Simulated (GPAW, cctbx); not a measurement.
# GaAs with Se on a As site: the scripts behind a bonding study

Short scripts, each with its output. The cell is our own: GaAs with Se on a As site, neutral, in a cell of 16 atoms, repeated periodically, so this is a dense ordered array of defects; cell and atoms are relaxed.

### 1. Relax the structure

```text
cell
1.0
     0.000000000    5.750000000    5.750000000
     5.750000000    0.000000000    5.750000000
     5.750000000    5.750000000    0.000000000
Ga Se As
8 1 7
Direct
0.125000000 0.625000000 0.125000000
0.125000000 0.125000000 0.125000000
0.625000000 0.125000000 0.125000000
0.625000000 0.625000000 0.125000000
0.125000000 0.125000000 0.625000000
0.125000000 0.625000000 0.625000000
0.625000000 0.625000000 0.625000000
0.625000000 0.125000000 0.625000000
0.000000000 0.000000000 0.000000000
0.000000000 0.500000000 0.000000000
0.500000000 0.500000000 0.000000000
0.500000000 0.000000000 0.000000000
0.000000000 0.500000000 0.500000000
0.000000000 0.000000000 0.500000000
0.500000000 0.000000000 0.500000000
0.500000000 0.500000000 0.500000000
```

```python
from ase.constraints import FixSymmetry
from ase.filters import FrechetCellFilter
from ase.io import read, write
from ase.optimize import BFGS
from ase.parallel import parprint
from gpaw import GPAW, PW, FermiDirac

atoms = read("start.vasp")
atoms.set_initial_magnetic_moments([0.05, 0.05, 0.05, 0.05, 0.05, 0.05, 0.05, 0.05, 0.05, 0.05, 0.05, 0.05, 0.05, 0.05, 0.05, 0.05])
atoms.set_constraint(FixSymmetry(atoms))
atoms.calc = GPAW(mode=PW(570), xc="PBE", kpts={"size": (2, 2, 2), "gamma": True},
                 occupations=FermiDirac(0.1), maxiter=120, symmetry={"tolerance": 1e-5}, txt="relax.txt")
BFGS(FrechetCellFilter(atoms), maxstep=0.15).run(fmax=0.04, steps=60)
parprint("cell  %.4f %.4f %.4f  %.2f %.2f %.2f" % tuple(atoms.cell.cellpar()))
parprint("volume %.3f A^3, largest force %.3f eV/A, largest stress %.2f GPa" % (atoms.get_volume(), abs(atoms.get_forces()).max(), 160.218 * abs(atoms.get_stress()).max()))
atoms.set_constraint()
write("relaxed.vasp", atoms, direct=True)
```

```console
$ OMP_NUM_THREADS=1 mpirun -n 8 gpaw python run.py > gpaw.log
```

```text
      Step        Energy          fmax
BFGS:    0      -63.688930        0.899407
BFGS:    1      -63.740776        0.763987
BFGS:    2      -63.923053        0.322450
BFGS:    3      -63.932361        0.303234
BFGS:    4      -63.943758        0.269333
BFGS:    5      -63.961617        0.231726
BFGS:    6      -63.983013        0.183005
BFGS:    7      -63.998075        0.193185
BFGS:    8      -64.004702        0.169789
BFGS:    9      -64.008545        0.114205
BFGS:   10      -64.011741        0.066845
BFGS:   11      -64.013063        0.029602
cell  8.2491 8.2491 8.2491  60.00 60.00 60.00
volume 396.918 A^3, largest force 0.017 eV/A, largest stress 0.04 GPa
```

Time: 5.6 min on 8 cores of Arm Neoverse N1 (shared host), peak memory 2.5 GiB.

### 2. Build the all-electron density and subtract free atoms

```text
cell
1.0
     0.000000000    5.832975560    5.832975560
     5.832975560    0.000000000    5.832975560
     5.832975560    5.832975560    0.000000000
Se As Ga
1 7 8
Direct
0.000000000 0.000000000 0.000000000
0.498059930 0.498059930 0.001940070
0.498059930 0.001940070 0.498059930
0.001940070 0.498059930 0.498059930
0.498059930 0.001940070 0.001940070
0.001940070 0.498059930 0.001940070
0.001940070 0.001940070 0.498059930
0.500000000 0.500000000 0.500000000
0.389622210 0.870125930 0.870125930
0.870125930 0.389622210 0.870125930
0.870125930 0.870125930 0.389622210
0.376011320 0.376011320 0.376011320
0.870125930 0.870125930 0.870125930
0.376011320 0.376011320 0.871966040
0.376011320 0.871966040 0.376011320
0.871966040 0.376011320 0.376011320
```

```python
import numpy as np
from ase.io import read
from ase.units import Bohr
from gpaw import GPAW, PW, FermiDirac
from gpaw.calculator import GPAW as OldGPAW
from gpaw.mpi import serial_comm, world
from scipy.special import erfc
from scipy.spatial import cKDTree

atoms = read("cell.vasp")
atoms.set_initial_magnetic_moments([0.05, 0.05, 0.05, 0.05, 0.05, 0.05, 0.05, 0.05, 0.05, 0.05, 0.05, 0.05, 0.05, 0.05, 0.05, 0.05])
atoms.calc = GPAW(mode=PW(450), xc="PBE", kpts={"size": (3, 3, 3), "gamma": True},
                 occupations=FermiDirac(0.1), maxiter=120, symmetry={"tolerance": 1e-5}, txt="scf.txt")
atoms.get_potential_energy()
rho = atoms.calc.get_all_electron_density(gridrefinement=2)
moments = atoms.get_magnetic_moments() if atoms.calc.get_number_of_spins() == 2 else np.zeros(len(atoms))
total = atoms.get_magnetic_moment() if moments.any() else 0.0
if world.rank == 0:
    free = OldGPAW(mode=PW(450), xc="PBE", txt=None, communicator=serial_comm)
    neutral = atoms.copy()
    neutral.set_initial_magnetic_moments(None)
    free.initialize(neutral)
    free.set_positions(neutral)
    drho = rho - free.get_all_electron_density(gridrefinement=2)
    # GPAW starts from confined atoms: exchange their smooth part for that of the datasets' free atoms
    h = np.stack(np.meshgrid(*[np.fft.fftfreq(n, 1 / n) for n in drho.shape], indexing="ij"), -1)
    gabs = np.linalg.norm(h @ atoms.cell.reciprocal(), axis=-1)
    tails = np.fft.fftn(free.get_pseudo_density(gridrefinement=2))
    g, form, v0 = np.linspace(0, gabs.max(), 1500), {}, 0
    for e in set(atoms.symbols):
        idx = atoms.symbols.search(e)
        d = free.setups[idx[0]].data
        r, w = d.rgd.r_g * Bohr, d.rgd.r_g**2 * d.rgd.dr_g
        j0 = np.sinc(2 * g[:, None] * r)
        smooth = sum(f * p**2 for f, p in zip(d.f_j, d.phit_jg)) + np.sqrt(4 * np.pi) * d.nct_g
        full = sum(f * p**2 for f, p in zip(d.f_j, d.phi_jg)) + np.sqrt(4 * np.pi) * d.nc_g
        phase = sum(np.exp(-2j * np.pi * h @ s) for s in atoms.get_scaled_positions()[idx])
        tails -= np.interp(gabs, g, j0 @ (smooth * w)) * phase * drho.size / atoms.get_volume()
        form[e] = j0 @ (full * w)
        v0 += 2 * np.pi / 3 * 14.3996 * (full * w * r**2).sum() * len(idx)  # V A^3
    tails *= 0.5 * erfc((gabs - 1.8) / 0.25)  # the tails differ at long wavelengths alone
    drho += np.fft.ifftn(tails).real  # crystal minus superposed spherical free atoms
    np.save("drho.npy", drho)
    dv = atoms.get_volume() / drho.size
    print("grid", drho.shape, " electrons %.3f" % (rho.sum() * dv), " moved by bonding %.3f e" % (abs(drho).sum() * dv / 2))
    pts = np.indices(drho.shape).reshape(3, -1).T / drho.shape @ atoms.cell
    shifts = (np.indices((3, 3, 3)).reshape(3, -1).T - 1) @ atoms.cell
    images = (atoms.positions[None] + shifts[:, None]).reshape(-1, 3)
    dist, idx = cKDTree(images).query(pts, k=4)
    out = drho.ravel()[dist[:, 0] > 0.5]
    print("deformation density beyond 0.5 A of the nuclei: max %.3f, min %.3f e/A^3" % (out.max(), out.min()))
    tie = dist < dist[:, :1] + 1e-4
    q = -np.bincount((idx % len(atoms))[tie], (drho.ravel()[:, None] / tie.sum(1, keepdims=True) * tie)[tie], len(atoms)) * dv
    print("atom        x       y       z   Voronoi charge  moment")
    for a, s, c, m in zip(atoms, atoms.get_scaled_positions(), q, moments):
        print("%-2s%-3d %7.4f %7.4f %7.4f %10.3f %10.2f" % (a.symbol, a.index + 1, *s, c, m))
    np.savez("free.npz", g=g, **form)
    print("mean inner potential of superposed free atoms %.3f V" % (v0 / atoms.get_volume()))
    print("total magnetic moment %.3f muB" % total)
```

```console
$ OMP_NUM_THREADS=1 mpirun -n 8 gpaw python run.py > gpaw.log
```

```text
grid (84, 84, 84)  electrons 513.000  moved by bonding 3.464 e
deformation density beyond 0.5 A of the nuclei: max 0.122, min -0.056 e/A^3
atom        x       y       z   Voronoi charge  moment
Se1    0.0000  0.0000  0.0000     -0.102      -0.00
As2    0.4981  0.4981  0.0019     -0.142      -0.00
As3    0.4981  0.0019  0.4981     -0.142      -0.00
As4    0.0019  0.4981  0.4981     -0.142      -0.00
As5    0.4981  0.0019  0.0019     -0.142      -0.00
As6    0.0019  0.4981  0.0019     -0.142      -0.00
As7    0.0019  0.0019  0.4981     -0.142      -0.00
As8    0.5000  0.5000  0.5000     -0.139      -0.00
Ga9    0.3896  0.8701  0.8701      0.148       0.00
Ga10   0.8701  0.3896  0.8701      0.148       0.00
Ga11   0.8701  0.8701  0.3896      0.148       0.00
Ga12   0.3760  0.3760  0.3760      0.124      -0.00
Ga13   0.8701  0.8701  0.8701      0.148       0.00
Ga14   0.3760  0.3760  0.8720      0.124      -0.00
Ga15   0.3760  0.8720  0.3760      0.124      -0.00
Ga16   0.8720  0.3760  0.3760      0.124      -0.00
mean inner potential of superposed free atoms 13.928 V
total magnetic moment 0.000 muB
```

Time: 52 s.

### 3. Fourier-transform the difference

```python
from cctbx import adptbx, crystal, miller, xray
from cctbx.eltbx import tiny_pse
import numpy as np

cs = crystal.symmetry(unit_cell=(11.666, 11.666, 11.666, 90, 90, 90), space_group_symbol='Hall: F -4 2 3')  # F-43m
atoms = [  # label, site, U (iso, or U11 U22 U33 U12 U13 U23 in A^2), occupancy
    ("Se1", (0, 0, 0), 0.0000, 1),
    ("As1", (0.25, 0.75, 0.99806), 0.0000, 1),
    ("As2", (0.5, 0, 0), 0.0000, 1),
    ("Ga1", (0.37013, 0.12987, 0.62987), 0.0000, 1),
    ("Ga2", (0.37601, 0.87601, 0.87601), 0.0000, 1),
]
xs = xray.structure(crystal_symmetry=cs)
for label, site, u, occ in atoms:
    u = adptbx.u_cif_as_u_star(cs.unit_cell(), u) if isinstance(u, tuple) else u
    xs.add_scatterer(xray.scatterer(label, site=site, u=u, occupancy=occ))
xs.scattering_type_registry(table="wk1995")
drho = np.load("drho.npy")
T = np.array([[-1, 1, 1], [1, -1, 1], [1, 1, -1]])  # conventional axes in terms of the primitive ones
dF = np.fft.ifftn(drho) * 1587.67080  # electrons a conventional cell, indexed by primitive hkl
ms = miller.build_set(cs, anomalous_flag=False, d_min=0.9).sort("resolution")
iam = ms.structure_factors_from_scatterers(xs, algorithm="direct").f_calc()
p1 = xs.expand_to_p1()
z = np.array([tiny_pse.table(sc.scattering_type).atomic_number() for sc in p1.scatterers()])
x = np.array(p1.sites_frac())
free = np.load("free.npz")
print("static structure factors of the conventional cell: F in electrons, V (Mott-Bethe) in volts")
print("   h  k  l      d  |F| table  |F| free   |F| DFT   change   |V| free  |V| DFT  change %")
for h, d, table in list(zip(ms.indices(), ms.d_spacings().data(), iam.data()))[:18]:
    df = dF[tuple(np.rint(np.linalg.solve(T, h)).astype(int))]
    phase = np.exp(2j * np.pi * x @ h)
    f = sum(np.interp(1 / d, free["g"], free[sc.scattering_type]) * p for sc, p in zip(p1.scatterers(), phase))
    fz = (z * phase).sum()
    c = 14.3996 * d * d / (np.pi * cs.unit_cell().volume())
    v0, v1 = abs(fz - f) * c, abs(fz - f - df) * c
    print("%4d%3d%3d %7.4f %9.3f %9.3f %9.3f %8.3f %9.3f %8.3f %8s" % (h + (d, abs(table), abs(f), abs(f + df), abs(f + df) - abs(f), v0, v1, "%.1f" % (100 * (v1 / v0 - 1)) if v0 > 0.02 else "-")))
```

```console
$ python run.py
```

```text
static structure factors of the conventional cell: F in electrons, V (Mott-Bethe) in volts
   h  k  l      d  |F| table  |F| free   |F| DFT   change   |V| free  |V| DFT  change %
   1  1  1  6.7354    17.229    17.221    17.473    0.253     0.127    0.095    -25.4
   0  2  0  5.8330    18.769    18.765    19.026    0.261     0.133    0.107    -19.3
   0  2  2  4.1246     5.637     5.621     5.294   -0.327     0.023    0.039     69.4
   1  3  1  3.5174     9.936     9.945     9.988    0.043     0.052    0.051     -2.8
   2  2  2  3.3677  1249.964  1250.889  1255.432    4.543     6.506    6.356     -2.3
   0  4  0  2.9165    51.596    52.051    54.949    2.897     0.479    0.408    -14.9
   1  3  3  2.6764    31.934    31.921    32.007    0.086     0.149    0.148     -1.0
   0  4  2  2.6086    22.577    22.575    22.708    0.133     0.108    0.105     -2.4
   2  4  2  2.3813    37.868    37.808    38.026    0.217     0.163    0.160     -2.2
   3  3  3  2.2451    79.157    78.983    79.123    0.140     0.330    0.328     -0.6
   1  5  1  2.2451    64.556    64.467    64.540    0.073     0.277    0.276     -0.4
   0  4  4  2.0623  1535.532  1532.486  1529.486   -3.000     6.276    6.313      0.6
   1  5  3  1.9719    15.891    15.740    15.584   -0.156     0.055    0.056      3.2
   0  6  0  1.9443    54.933    54.795    54.889    0.093     0.220    0.219     -0.5
   2  4  4  1.9443    15.728    15.580    15.381   -0.199     0.054    0.057      4.4
   0  6  2  1.8446     1.298     1.195     0.952   -0.243     0.002    0.000        -
   3  5  3  1.7790    11.636    11.610    11.366   -0.244     0.045    0.047      4.6
   2  6  2  1.7587  1020.889  1017.532  1013.470   -4.063     3.810    3.846      1.0
```

Time: 0.71 s on 1 core of Arm Neoverse N1 (shared host), peak memory 0.09 GiB.

[Outputs are excerpts: Python notices, other lines and further rows are left out; steps that failed or that the build refused (PBEsol, TPSS) are not shown.]

[Logs are printed without paths, hosts, clocks, repeated set-up lines and the standing remarks that a program may print on its own settings, such as how far it seeks lower states.]
